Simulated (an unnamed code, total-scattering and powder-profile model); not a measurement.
## Local structure from G(r)

The sample is crystalline CoBiS3. G(r) = 4πr[ρ(r) − ρ₀] is calculated in real space: each pair gives a Gaussian of variance (Ui + Uj)(1 − δ₂/r² + Qbroad²r²) and weight bi bj/⟨b⟩², damped by exp(−(Qdamp r)²/2) and cut at Qmax. Settings: neutron weights, Uiso Bi 0.0066, Co 0.0094, S 0.0127 Å², Qmax 25 Å⁻¹, Qdamp 0.02 Å⁻¹, Qbroad 0 Å⁻¹, δ₂ 2 Å², r up to 20.0 Å.

```text
 0.90  -0.61   1.00  -0.68   1.10  -0.75   1.20  -0.81
 1.30  -0.89   1.40  -0.95   1.50  -1.02   1.60  -1.09
 1.70  -1.15   1.80  -1.23   1.90  -1.27   2.00  -1.23
 2.10  -0.77   2.20  -0.01   2.30   0.02   2.40  -0.81
 2.50  -1.51   2.60  -1.74   2.70  -1.83   2.80  -1.81
 2.90  -1.25   3.00   1.04   3.10   5.34   3.20   7.64
 3.30   4.83   3.40   0.47   3.50  -1.74   3.60  -2.26
 3.70  -1.77   3.80  -0.17   3.90   1.14   4.00   0.24
 4.10  -1.67   4.20  -2.43   4.30  -1.84   4.40   0.58
 4.50   2.89   4.60   1.64   4.70  -1.23   4.80  -2.34
 4.90  -1.88   5.00  -1.09   5.10  -1.04   5.20  -1.50
 5.30  -0.54   5.40   2.97   5.50   6.45   5.60   5.62
 5.70   1.30   5.80  -2.20   5.90  -3.65   6.00  -3.91
 6.10  -3.60   6.20  -1.87   6.30   1.93   6.40   3.97
 6.50   1.47   6.60  -1.57   6.70  -2.14   6.80  -1.92
 6.90  -1.35   7.00   0.66   7.10   2.98   7.20   2.95
 7.30   1.10   7.40   0.81   7.50   1.11   7.60  -0.36
 7.70  -1.18   7.80  -0.56   7.90  -1.22   8.00  -2.77
 8.10  -3.07   8.20  -1.42   8.30   2.58   8.40   7.05
 8.50   7.09   8.60   2.13   8.70  -2.75   8.80  -4.75
 8.90  -4.34   9.00  -3.03   9.10  -2.71   9.20  -2.88
 9.30  -2.23   9.40  -0.42   9.50   2.20   9.60   3.28
 9.70   2.16   9.80   0.76   9.90   0.55  10.00   2.63
10.10   4.49  10.20   2.27  10.30  -1.29  10.40  -2.13
10.50  -1.33  10.60  -1.23  10.70  -2.68  10.80  -4.37
10.90  -3.15  11.00   0.79  11.10   2.29  11.20   0.01
11.30  -0.36  11.40   3.88  11.50   7.89  11.60   7.37
11.70   3.36  11.80  -1.32
```
(pairs of r in Å and G in Å⁻²)

**Question.** Assign the peaks at low r and give the coordination.

| maximum (Å) | G (Å⁻²) | heaviest pairs near it |
| --- | --- | --- |
| 2.25 | 0.1 | Co–S 2.260 Å, 6 per Co on average |
| 3.19 | 7.7 | Bi–S 3.196 Å, 12 per Bi on average; S–S 3.196 Å, 8 per S on average |
| 3.91 | 1.2 | Bi–Co 3.914 Å, 8 per Bi on average |

Weights bi bj/⟨b⟩² an atom pair: Bi–Bi 4.76, Bi–Co 1.39, Bi–S 1.59, Co–Co 0.41, Co–S 0.46, S–S 0.53.

Some elements scatter nearly alike (Co and S), so their split among the neighbours comes from the model, not from G(r).

Below the shortest distance G follows −4πρ₀r with ρ₀ = 0.0542 Å⁻³, a slope of -0.681 Å⁻³. The cut at Qmax adds ripples of period 2π/Qmax = 0.25 Å.

The structure:

Space group R-3m (no. 166), a = 6.3902 Å, c = 7.8315 Å.

```csv
site,atom,x,y,z
3a,Bi,0,0,0
3b,Co,1/3,2/3,1/6
9e,S,1/6,1/3,1/3
```

The structure is made up (other elements in a known structure type) and was relaxed with DFT (PBE) in that symmetry; it need not be stable.

Cost of the run (unnamed code, cell relaxation, PBE, spin-polarised, CoBiS3, 5 atoms, k-mesh 6×6×6, cutoff 420 eV): 26 s of wall time on 4 threads of Arm Neoverse V1, shared host.

[Logs are printed without paths, hosts, clocks, repeated set-up lines and the standing remarks that a program may print on its own settings, such as how far it seeks lower states.]

[A formula made up here can match a known compound.]
